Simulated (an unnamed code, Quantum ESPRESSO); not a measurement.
# Thickness dependence of honeycomb BeS, part 6 of 8

Wanted: polarisability and band edges of honeycomb BeS, layer by layer.

Quantum ESPRESSO 7.5; plane-wave DFT, PBEsol, GBRV ultrasoft pseudopotentials; geometry by the unnamed code with PAW datasets.

So far. Step 13 (Electrostatic potential, 2 layers): The slope in the vacuum is 0.100 eV/Å for an applied 0.10 V/Å, as it should be. Step 14 (Band structure, 2 layers: no field): Along this path the valence top lies at Γ and the conduction bottom at M.

### 16. Geometry from the unnamed code, 3 layers

Level of this step: plane-wave DFT, PBE-D3(BJ), unnamed-code PAW (unnamed code).

System of this step: honeycomb BeS, 3 layers, AA' stacking. The cell holds 6 atoms: 3 S and 3 Be. Its edges and angles: a = 3.460 Å, b = 3.460 Å, c = 23.600 Å, α = 90.0°, β = 90.0°, γ = 120.0°. It derives from BeS. Vacuum lies along c.

The input, input.yaml:

```yaml
crystal:
  lattice:
    - [3.46, 0.0, 0.0]
    - [-1.73, 2.9964478971, 0.0]
    - [0.0, 0.0, 23.6]
  atoms:
    - { symbol: S, position: [0.6666666667, 0.3333333333, 0.3601694915] }
    - { symbol: Be, position: [0.3333333333, 0.6666666667, 0.3601694915] }
    - { symbol: S, position: [0.3333333333, 0.6666666667, 0.5] }
    - { symbol: Be, position: [0.6666666667, 0.3333333333, 0.5] }
    - { symbol: S, position: [0.6666666667, 0.3333333333, 0.6398305085] }
    - { symbol: Be, position: [0.3333333333, 0.6666666667, 0.6398305085] }
kpoints:
  mp_grid: { grid: [12, 12, 1] }
hamiltonian:
  xc: pbe
  dispersion: d3bj
scf:
  occupations: { method: fermi_dirac, width: 0.05 }
  convergence: { dr2_threshold: 1.0e-08 }
efield:
  axis: 3
  dipole_correction: true
  ramp_position: 0.97
  ramp_width: 0.04
relax:
  f_tol: 0.01
  cell: { fix: [c, alpha, beta] }
output:
  write_potential: true
  write_density: true
  volumetric_format: npy
```

Started as:

```sh
$ dft run input.yaml --threads 2 --pin off --max-ram 4096MiB --backend cpu --events-out ev --progress --plain --runs-dir out
```

Numbers of over 12 decimals in the logs are rounded to 6 here.

The log of the run:

```text
[...]
Crystal: 6 atoms, lattice volume = 244.678 Å³
Basis set: ecut = 420 eV, 4765 PW (Γ), exchange–correlation on 48×48×320 points (8 copies of the dense FFT grid, shifted against one another)
Bands: 18, of which v1, the nominal top of the filled ones, is band 12 counted from 1 (11 counted from 0)
Symmetry: 6 space group operations
k-points: 19 of 144 (time reversal used)
[...]
SCF iter   1: F=—  HF=-2990.862136 eV  |F-HF|=—  |Δ(HF+E_count)|=         —  Δρ=1.00e-3  dr2=9.65e-3  ethr=1.77e-3  p=-0.000 e·Å  D=-1.75e-4 V/Å  ΔV_dip=0.00 eV  dr2_dipole=4.50e-7  V_vac-E_F(+/−)=3.80/3.80 eV  ⟨swp⟩=11.5  Hψ=2828  notcnv=0
[...]
SCF iter   9: F=-2990.860950 eV  HF=-2990.860950 eV  |F-HF|=3.38e-10  |Δ(HF+E_count)|=   3.37e-8  Δρ=5.44e-7  dr2=1.32e-9  ethr=4.17e-11  p=0.000 e·Å  D=2.81e-6 V/Å  ΔV_dip=-0.00 eV  dr2_dipole=8.53e-11  V_vac-E_F(+/−)=4.21/4.21 eV  ⟨swp⟩=8.5  Hψ=2025  notcnv=0
SCF 1 converged in 9 iterations: F = -2990.860950 eV  dr2 = 1.32e-9
[...]
relax step   1: F+E_penalty+E_count = -2990.86095009 eV  Δ(F+E_penalty+E_count) = +0.000e0 eV  max|allowed force component| = 1.965e-1 eV/Å  Δτ_max = 0.0000 Å  P = -0.455 GPa  Ω = 244.678 Å³  fix = [c, alpha, beta]  reactions: c -0.305 GPa  (9 SCF iters, accepted)
Crystal: 6 atoms, lattice volume = 243.718 Å³
Basis set: ecut = 420 eV, 4723 PW (Γ), exchange–correlation on 48×48×320 points (8 copies of the dense FFT grid, shifted against one another)
[...]
SCF iter   9: F=-2990.896047 eV  HF=-2990.896047 eV  |F-HF|=1.02e-8  |Δ(HF+E_count)|=   1.56e-8  Δρ=1.00e-6  dr2=8.89e-9  ethr=4.17e-11  p=0.000 e·Å  D=1.46e-5 V/Å  ΔV_dip=-0.00 eV  dr2_dipole=3.85e-9  V_vac-E_F(+/−)=4.27/4.27 eV  ⟨swp⟩=7.0  Hψ=2193  notcnv=0
SCF 2 converged in 9 iterations: F = -2990.896047 eV  dr2 = 8.89e-9
[...]
relax step   2: F+E_penalty+E_count = -2990.89604675 eV  Δ(F+E_penalty+E_count) = -3.510e-2 eV  max|allowed force component| = 2.073e-1 eV/Å  Δτ_max = 0.1942 Å  P = -0.073 GPa  Ω = 243.718 Å³  energy of the carried Pulay correction = +2.241e-5 eV  fix = [c, alpha, beta]  reactions: c -0.121 GPa  (9 SCF iters, accepted)
Crystal: 6 atoms, lattice volume = 242.788 Å³
[...]
SCF iter   9: F=-2990.929633 eV  HF=-2990.929633 eV  |F-HF|=4.73e-10  |Δ(HF+E_count)|=   2.33e-8  Δρ=1.16e-6  dr2=4.49e-9  ethr=4.17e-11  p=-0.000 e·Å  D=-4.21e-5 V/Å  ΔV_dip=0.00 eV  dr2_dipole=1.22e-10  V_vac-E_F(+/−)=4.91/4.91 eV  ⟨swp⟩=7.5  Hψ=2312  notcnv=0
SCF 3 converged in 9 iterations: F = -2990.929633 eV  dr2 = 4.49e-9
relax step   3: F+E_penalty+E_count = -2990.92963293 eV  Δ(F+E_penalty+E_count) = -3.359e-2 eV  max|allowed force component| = 2.302e-1 eV/Å  Δτ_max = 0.1946 Å  P = -0.313 GPa  Ω = 242.788 Å³  energy of the carried Pulay correction = +4.421e-5 eV  fix = [c, alpha, beta]  reactions: c -0.728 GPa  (9 SCF iters, accepted)
[... from here on, the SCF cycles and remarks between the steps are left out ...]
relax step   4: F+E_penalty+E_count = -2990.98278392 eV  Δ(F+E_penalty+E_count) = -5.315e-2 eV  max|allowed force component| = 7.409e-2 eV/Å  Δτ_max = 0.1952 Å  P = -0.038 GPa  Ω = 243.661 Å³  energy of the carried Pulay correction = +2.373e-5 eV  fix = [c, alpha, beta]  reactions: c -0.353 GPa  (9 SCF iters, accepted)
relax step   5: F+E_penalty+E_count = -2991.00950940 eV  Δ(F+E_penalty+E_count) = -2.673e-2 eV  max|allowed force component| = 4.528e-2 eV/Å  Δτ_max = 0.1950 Å  P = -0.039 GPa  Ω = 244.921 Å³  energy of the carried Pulay correction = -5.664e-6 eV  fix = [c, alpha, beta]  reactions: c -0.183 GPa  (10 SCF iters, accepted)
relax step   6: F+E_penalty+E_count = -2991.00971880 eV  Δ(F+E_penalty+E_count) = -2.094e-4 eV  max|allowed force component| = 4.463e-2 eV/Å  Δτ_max = 0.0033 Å  P = -0.044 GPa  Ω = 244.986 Å³  energy of the carried Pulay correction = -7.182e-6 eV  fix = [c, alpha, beta]  reactions: c -0.178 GPa  (7 SCF iters, accepted)
relax step   7: F+E_penalty+E_count = -2991.01028785 eV  Δ(F+E_penalty+E_count) = -5.690e-4 eV  max|allowed force component| = 4.074e-2 eV/Å  Δτ_max = 0.0075 Å  P = -0.035 GPa  Ω = 245.053 Å³  energy of the carried Pulay correction = -8.723e-6 eV  fix = [c, alpha, beta]  reactions: c -0.156 GPa  (8 SCF iters, accepted)
relax step   8: F+E_penalty+E_count = -2991.01061151 eV  Δ(F+E_penalty+E_count) = -3.237e-4 eV  max|allowed force component| = 4.197e-2 eV/Å  Δτ_max = 0.0048 Å  P = -0.031 GPa  Ω = 245.067 Å³  energy of the carried Pulay correction = -9.055e-6 eV  fix = [c, alpha, beta]  reactions: c -0.148 GPa  (7 SCF iters, accepted)
relax step   9: F+E_penalty+E_count = -2991.01116456 eV  Δ(F+E_penalty+E_count) = -5.530e-4 eV  max|allowed force component| = 5.399e-2 eV/Å  Δτ_max = 0.0067 Å  P = -0.026 GPa  Ω = 245.097 Å³  energy of the carried Pulay correction = -9.745e-6 eV  fix = [c, alpha, beta]  reactions: c -0.136 GPa  (7 SCF iters, accepted)
relax step  10: F+E_penalty+E_count = -2991.01204663 eV  Δ(F+E_penalty+E_count) = -8.821e-4 eV  max|allowed force component| = 7.527e-2 eV/Å  Δτ_max = 0.0087 Å  P = -0.019 GPa  Ω = 245.149 Å³  energy of the carried Pulay correction = -1.096e-5 eV  fix = [c, alpha, beta]  reactions: c -0.116 GPa  (8 SCF iters, accepted)
relax step  11: F+E_penalty+E_count = -2991.01643200 eV  Δ(F+E_penalty+E_count) = -4.385e-3 eV  max|allowed force component| = 2.086e-1 eV/Å  Δτ_max = 0.0942 Å  P = +0.174 GPa  Ω = 245.658 Å³  energy of the carried Pulay correction = -2.278e-5 eV  fix = [c, alpha, beta]  reactions: c +0.254 GPa  (9 SCF iters, accepted)
relax step  12: F+E_penalty+E_count = -2991.06465528 eV  Δ(F+E_penalty+E_count) = -4.822e-2 eV  max|allowed force component| = 5.836e-1 eV/Å  Δτ_max = 0.1929 Å  P = +0.609 GPa  Ω = 246.896 Å³  energy of the carried Pulay correction = -5.145e-5 eV  fix = [c, alpha, beta]  reactions: c +1.516 GPa  (10 SCF iters, accepted)
relax step  13: F+E_penalty+E_count = -2991.14599665 eV  Δ(F+E_penalty+E_count) = -8.134e-2 eV  max|allowed force component| = 8.179e-1 eV/Å  Δτ_max = 0.1936 Å  P = +0.677 GPa  Ω = 247.330 Å³  energy of the carried Pulay correction = -6.146e-5 eV  fix = [c, alpha, beta]  reactions: c +2.670 GPa  (10 SCF iters, accepted)
relax step  14: F+E_penalty+E_count = -2991.21345821 eV  Δ(F+E_penalty+E_count) = -6.746e-2 eV  max|allowed force component| = 1.390e0 eV/Å  Δτ_max = 0.1914 Å  P = -0.879 GPa  Ω = 245.644 Å³  energy of the carried Pulay correction = -2.245e-5 eV  fix = [c, alpha, beta]  reactions: c -0.130 GPa  (10 SCF iters, accepted)
relax step  15: F+E_penalty+E_count = -2991.36248031 eV  Δ(F+E_penalty+E_count) = -1.490e-1 eV  max|allowed force component| = 2.635e-1 eV/Å  Δτ_max = 0.2000 Å  P = +0.292 GPa  Ω = 239.199 Å³  energy of the carried Pulay correction = +1.291e-4 eV  fix = [c, alpha, beta]  reactions: c +0.147 GPa  (10 SCF iters, accepted)
relax step  16: F+E_penalty+E_count = -2991.37412718 eV  Δ(F+E_penalty+E_count) = -1.165e-2 eV  max|allowed force component| = 2.323e-1 eV/Å  Δτ_max = 0.1853 Å  P = -0.036 GPa  Ω = 240.748 Å³  energy of the carried Pulay correction = +9.231e-5 eV  fix = [c, alpha, beta]  reactions: c -0.083 GPa  (9 SCF iters, accepted)
relax step  17: F+E_penalty+E_count = -2991.38619907 eV  Δ(F+E_penalty+E_count) = -1.207e-2 eV  max|allowed force component| = 8.836e-2 eV/Å  Δτ_max = 0.1239 Å  P = +0.121 GPa  Ω = 240.923 Å³  energy of the carried Pulay correction = +8.816e-5 eV  fix = [c, alpha, beta]  reactions: c +0.067 GPa  (9 SCF iters, accepted)
relax step  18: F+E_penalty+E_count = -2991.38908671 eV  Δ(F+E_penalty+E_count) = -2.888e-3 eV  max|allowed force component| = 1.279e-2 eV/Å  Δτ_max = 0.0351 Å  P = +0.001 GPa  Ω = 241.455 Å³  energy of the carried Pulay correction = +7.558e-5 eV  fix = [c, alpha, beta]  reactions: c -0.007 GPa  (8 SCF iters, accepted)
relax step  19: F+E_penalty+E_count = -2991.38917420 eV  Δ(F+E_penalty+E_count) = -8.749e-5 eV  max|allowed force component| = 2.497e-3 eV/Å  Δτ_max = 0.0148 Å  P = -0.002 GPa  Ω = 241.468 Å³  energy of the carried Pulay correction = +7.529e-5 eV  fix = [c, alpha, beta]  reactions: c -0.004 GPa  (8 SCF iters, accepted)
[...]
SCF iter   3: F=-2991.389103 eV  HF=-2991.389103 eV  |F-HF|=1.47e-9  |Δ(HF+E_count)|=  6.54e-10  Δρ=1.46e-6  dr2=4.34e-9  ethr=4.17e-11  p=-0.030 e·Å  D=-2.28e-2 V/Å  ΔV_dip=0.54 eV  dr2_dipole=9.20e-10  V_vac-E_F(+/−)=4.90/4.36 eV  ⟨swp⟩=11.1  Hψ=2728  notcnv=0
SCF 20 converged in 3 iterations: F = -2991.389103 eV  dr2 = 4.34e-9
relax step  20: F+E_penalty+E_count = -2991.38910349 eV  Δ(F+E_penalty+E_count) = +7.071e-5 eV  max|allowed force component| = 2.534e-3 eV/Å  Δτ_max = 0.0000 Å  P = -0.002 GPa  Ω = 241.468 Å³  fix = [c, alpha, beta]  reactions: c -0.004 GPa  stress off target by 5.67e-4 GPa on what of the cell is left free  SCF on the basis re-selected at this cell (its energy is not comparable with the rows above)  (3 SCF iters)
[...]
SCF converged after 3 iterations
Free energy (F): -2991.389103 eV
[...]
Internal energy: -2991.389103 eV  (E = F + TS)
E sigma→0 (E₀):  -2991.389103 eV
Fermi energy:    -0.511669 eV
Dipole field:    D = -0.022806 V/Å  (p = -0.030434 e·Å, saw-weighted, corrected)
Work function:   Φ+ = 4.8950 eV   Φ− = 4.3568 eV
[...]
--- Forces (eV/Å), atoms counted from 1 ---
  atom   1  S      0.00000000     0.00000000     0.00108975
  atom   2  Be     0.00000000     0.00000000     0.00076217
  atom   3  S      0.00000000    -0.00000000    -0.00253420
  atom   4  Be    -0.00000000    -0.00000000    -0.00042761
  atom   5  S      0.00000000     0.00000000     0.00174107
  atom   6  Be     0.00000000     0.00000000    -0.00063512
  max |Σ_I F_I| component: 3.93e-6 eV/Å
--- Stress (GPa, compression-positive) ---
       -0.000567      -0.000000       0.000000
        0.000000      -0.000567       0.000000
        0.000000       0.000000      -0.004278
  P = ⅓ Tr σ = -0.0018 GPa (-0.018 kbar)
--- Band table (eV; the first three rows and the last of 19) ---
  k-point 0: bands = [... 8 lower, -2.7456, -2.7456, -2.6014, -2.6014, 2.8763, 3.0183, 3.2822, 3.2822, ... 2 higher]
  k-point 1: bands = [... 8 lower, -3.0012, -2.9148, -2.8749, -2.6963, 2.9551, 3.0354, 3.3321, 3.4803, ... 2 higher]
  k-point 2: bands = [... 8 lower, -3.8587, -3.1932, -2.9445, -2.8575, 2.5903, 3.1929, 3.3541, 3.7791, ... 2 higher]
  k-point 18: bands = [... 8 lower, -5.6267, -4.2905, -4.2628, -2.2182, 2.2464, 2.7785, 3.9392, 4.2841, ... 2 higher]
--- Relaxed structure (19 steps of the walk, 19 accepted, 1 SCFs on fresh bases) ---
[...]
cell:  # Å, volume = 241.4675 Å³
    - [3.437226, 0, 0]
    - [-1.718613, 2.976725, 0]
    - [0, 0, 23.6]
  atoms:
    - { symbol: S, position: [0.666667, 0.333333, 0.375631] }
    - { symbol: Be, position: [0.333333, 0.666667, 0.401703] }
    - { symbol: S, position: [0.333333, 0.666667, 0.494200] }
    - { symbol: Be, position: [0.666667, 0.333333, 0.468354] }
    - { symbol: S, position: [0.666667, 0.333333, 0.631686] }
    - { symbol: Be, position: [0.333333, 0.666667, 0.628426] }
```

Elapsed: 85 s, on 2 threads of Arm Neoverse V1, shared host; peak memory 0.43 GiB.

Step by step:

```
step  energy less that of the first step (eV)  largest force component (eV/Å)  pressure (GPa)  volume (Å³)
   1                                   0.0000                          0.1965           -0.45       244.68
   2                                  -0.0351                          0.2073           -0.07       243.72
   3                                  -0.0687                          0.2302           -0.31       242.79
   4                                  -0.1218                          0.0741           -0.04       243.66
   5                                  -0.1486                          0.0453           -0.04       244.92
   6                                  -0.1488                          0.0446           -0.04       244.99
   7                                  -0.1493                          0.0407           -0.04       245.05
   8                                  -0.1497                          0.0420           -0.03       245.07
   9                                  -0.1502                          0.0540           -0.03       245.10
  10                                  -0.1511                          0.0753           -0.02       245.15
  11                                  -0.1555                          0.2086            0.17       245.66
  12                                  -0.2037                          0.5836            0.61       246.90
  13                                  -0.2850                          0.8179            0.68       247.33
  14                                  -0.3525                          1.3897           -0.88       245.64
  15                                  -0.5015                          0.2635            0.29       239.20
  16                                  -0.5132                          0.2323           -0.04       240.75
  17                                  -0.5252                          0.0884            0.12       240.92
  18                                  -0.5281                          0.0128            0.00       241.46
  19                                  -0.5282                          0.0025            0.00       241.47
 20*                                  -0.5282                          0.0025            0.00       241.47
```

Relaxation steps marked * repeat the geometry before them on a plane-wave basis chosen anew for their cell, so energy and pressure can jump there.

```
cell as run  before  after  change
      a (Å)   3.460  3.437  -0.7 %
      b (Å)   3.460  3.437  -0.7 %
```

The atoms that moved most (Å, along periodic axes as changes of fractional coordinates times the final cell, across vacuum about the mean position):

```
atom     dx     dy      dz  length
 Be2  0.000  0.000   0.980   0.980
 Be4  0.000  0.000  -0.747   0.747
  S1  0.000  0.000   0.365   0.365
 Be6  0.000  0.000  -0.269   0.269
  S5  0.000  0.000  -0.192   0.192
  S3  0.000  0.000  -0.137   0.137
```

Final coordinates:

```cif
data_structure
_symmetry_space_group_name_H-M 'P 1'
_symmetry_Int_Tables_number 1
_cell_length_a 3.4372
_cell_length_b 3.4372
_cell_length_c 23.6000
_cell_angle_alpha 90.000
_cell_angle_beta 90.000
_cell_angle_gamma 120.000
_cell_volume 241.47
loop_
_atom_site_label
_atom_site_type_symbol
_atom_site_fract_x
_atom_site_fract_y
_atom_site_fract_z
_atom_site_occupancy
S1 S 0.66667 0.33333 0.37563 1
Be2 Be 0.33333 0.66667 0.40170 1
S3 S 0.33333 0.66667 0.49420 1
Be4 Be 0.66667 0.33333 0.46835 1
S5 S 0.66667 0.33333 0.63169 1
Be6 Be 0.33333 0.66667 0.62843 1
```

Numbers from this step:

* free energy: -2991.3891 eV
* Fermi energy: -0.5117 eV
* gap by band count: 3.403 eV
* dipole along the normal: -0.03043 e·Å
* vacuum level at the upper face over a Fermi level inside the gap: 4.895 eV
* vacuum level at the lower face over a Fermi level inside the gap: 4.357 eV

### 17. SCF with pw.x, 3 layers: no field

Level of this step: plane-wave DFT, PBEsol, GBRV ultrasoft pseudopotentials (Quantum ESPRESSO 7.5).

The input, n3.f0.in:

```
&control
  prefix = 'n3.f0'
  outdir = './out'
  pseudo_dir = './pseudo'
  calculation = 'scf'
  tprnfor = .true.
  tefield = .true.
  dipfield = .true.
/
&system
  ibrav = 0
  nat = 6
  ntyp = 2
  ecutwfc = 40
  ecutrho = 200
  occupations = 'smearing'
  smearing = 'fd'
  degauss = 0.004
  edir = 3
  emaxpos = 0.97
  eopreg = 0.04
  eamp = 0.0
  nbnd = 19
/
&electrons
  conv_thr = 1e-09
  mixing_beta = 0.4
  electron_maxstep = 120
  mixing_mode = 'plain'
/
ATOMIC_SPECIES
  S   32.0600  s_pbesol_v1.4.uspp.F.UPF
  Be  9.0122  be_pbesol_v1.4.uspp.F.UPF
CELL_PARAMETERS angstrom
  3.43722580956768 0.00000000000000 0.00000000000000
  -1.71861290478384 2.97672486962914 -0.00000000000000
  0.00000000000000 -0.00000000000000 23.60000000000000
ATOMIC_POSITIONS crystal
  S   0.666666666667 0.333333333333 0.375631358166
  Be  0.333333333333 0.666666666667 0.401703025146
  S   0.333333333333 0.666666666667 0.494199964940
  Be  0.666666666667 0.333333333333 0.468353964376
  S   0.666666666667 0.333333333333 0.631686120667
  Be  0.333333333333 0.666666666667 0.628425566706
K_POINTS automatic
  12 12 1 0 0 0
```

Started as:

```sh
$ OMP_NUM_THREADS=1 mpirun -n 2 pw.x -nk 2 -in n3.f0.in > n3.f0.out
```

The log of the run:

```text
[banner, memory and clock lines left out]
Program PWSCF v.7.5 starts
[...]
number of electrons       =        30.00
     number of Kohn-Sham states=           19
     kinetic-energy cutoff     =      40.0000  Ry
     charge density cutoff     =     200.0000  Ry
[...]
number of k points=    74  Fermi-Dirac smearing, width (Ry)=  0.0040
[...]
Dense  grid:    78123 G-vectors     FFT dimensions: (  30,  30, 216)
[...]
negative rho (up, down):  1.074E-04 0.000E+00
[...]
Starting wfcs are   27 randomized atomic wfcs
[...]
negative rho (up, down):  9.720E-05 0.000E+00
[...]
estimated scf accuracy    <       0.16660834 Ry
[...]
negative rho (up, down):  1.012E-04 0.000E+00
[...]
estimated scf accuracy    <       0.03226316 Ry
[...]
negative rho (up, down):  1.034E-04 0.000E+00
[...]
estimated scf accuracy    <       0.00557884 Ry
[...]
negative rho (up, down):  1.051E-04 0.000E+00
[...]
estimated scf accuracy    <       0.00308691 Ry
[...]
negative rho (up, down):  1.075E-04 0.000E+00
[...]
estimated scf accuracy    <       0.00022764 Ry
[...]
negative rho (up, down):  1.080E-04 0.000E+00
[...]
estimated scf accuracy    <       0.00012309 Ry
[...]
negative rho (up, down):  1.087E-04 0.000E+00
[...]
estimated scf accuracy    <       0.00002085 Ry
[...]
negative rho (up, down):  1.090E-04 0.000E+00
[...]
estimated scf accuracy    <       0.00002197 Ry
[...]
negative rho (up, down):  1.091E-04 0.000E+00
[...]
estimated scf accuracy    <       0.00000215 Ry
[...]
negative rho (up, down):  1.092E-04 0.000E+00
[...]
estimated scf accuracy    <       0.00000009 Ry
[...]
negative rho (up, down):  1.093E-04 0.000E+00
[...]
estimated scf accuracy    <       0.00000012 Ry
[...]
negative rho (up, down):  1.093E-04 0.000E+00
[...]
Total length         42.8136 bohr
[...]
estimated scf accuracy    <          7.3E-09 Ry
[...]
negative rho (up, down):  1.094E-04 0.000E+00
[...]
Computed dipole along edir(3) :
        Dipole               -0.0570 Ry au,         -0.1450 Debye
        Dipole field         -0.0004 Ry au,
        Potential amp.        0.0377 Ry
        Total length         42.8136 bohr
[...]
the Fermi energy is    -0.6121 ev
!    total energy              =    -156.73924320 Ry
     estimated scf accuracy    <          7.0E-10 Ry
     smearing contrib. (-TS)   =      -0.00000000 Ry
     internal energy E=F+TS    =    -156.73924320 Ry
[...]
one-electron contribution =   -1016.81573644 Ry
     hartree contribution      =     498.79863181 Ry
     xc contribution           =     -40.00172284 Ry
     ewald contribution        =     401.27955918 Ry
     electric field correction =       0.00002509 Ry
     convergence has been achieved in  13 iterations
     negative rho (up, down):  1.094E-04 0.000E+00
[...]
Total force =     0.001884     Total SCF correction =     0.000050
[...]
```

Numbers from this step:

- free energy: -2132.5460 eV
- Fermi energy: -0.6121 eV
- dipole along the normal: -0.03019 e·Å
- valence top, on the run's zero: -2.208 eV
- conduction bottom, on the run's zero: 1.096 eV
- gap by band count: 3.304 eV

### 18. Potential by pp.x, 3 layers

The input, n3.f0.pot.in:

```
&inputpp
  prefix = 'n3.f0'
  outdir = './out'
  filplot = 'n3.f0.pot.dat'
  plot_num = 11
/
```

Started as:

```sh
$ OMP_NUM_THREADS=1 mpirun -n 2 pp.x -in n3.f0.pot.in > n3.f0.pot.out
```

This step gave:

```
slope of the potential above                                          : 2.15e-5 eV/Å
upper vacuum line continued to the top atoms, over the valence top    : 6.642 eV
slope of the potential below                                          : -1.49e-5 eV/Å
lower vacuum line continued to the bottom atoms, over the valence top : 6.108 eV
vacuum level at the upper face over the valence top of the mesh       : 6.642 eV
vacuum level at the lower face over the valence top of the mesh       : 6.108 eV
```

(Part 6 of 8 ends here.)

[Logs are printed without paths, hosts, clocks, repeated set-up lines and the standing remarks that a program may print on its own settings, such as how far it seeks lower states.]

[Hosts, paths, dates, database ids (printed as entryN), source tags and the programs' standing remarks are cut or masked in the printed files.]

[Maps of the electrostatic potential energy from the unnamed code leave out the sawtooth potential of an applied field or a dipole correction, so their vacuum need not be flat; planar profiles and work functions include it.]
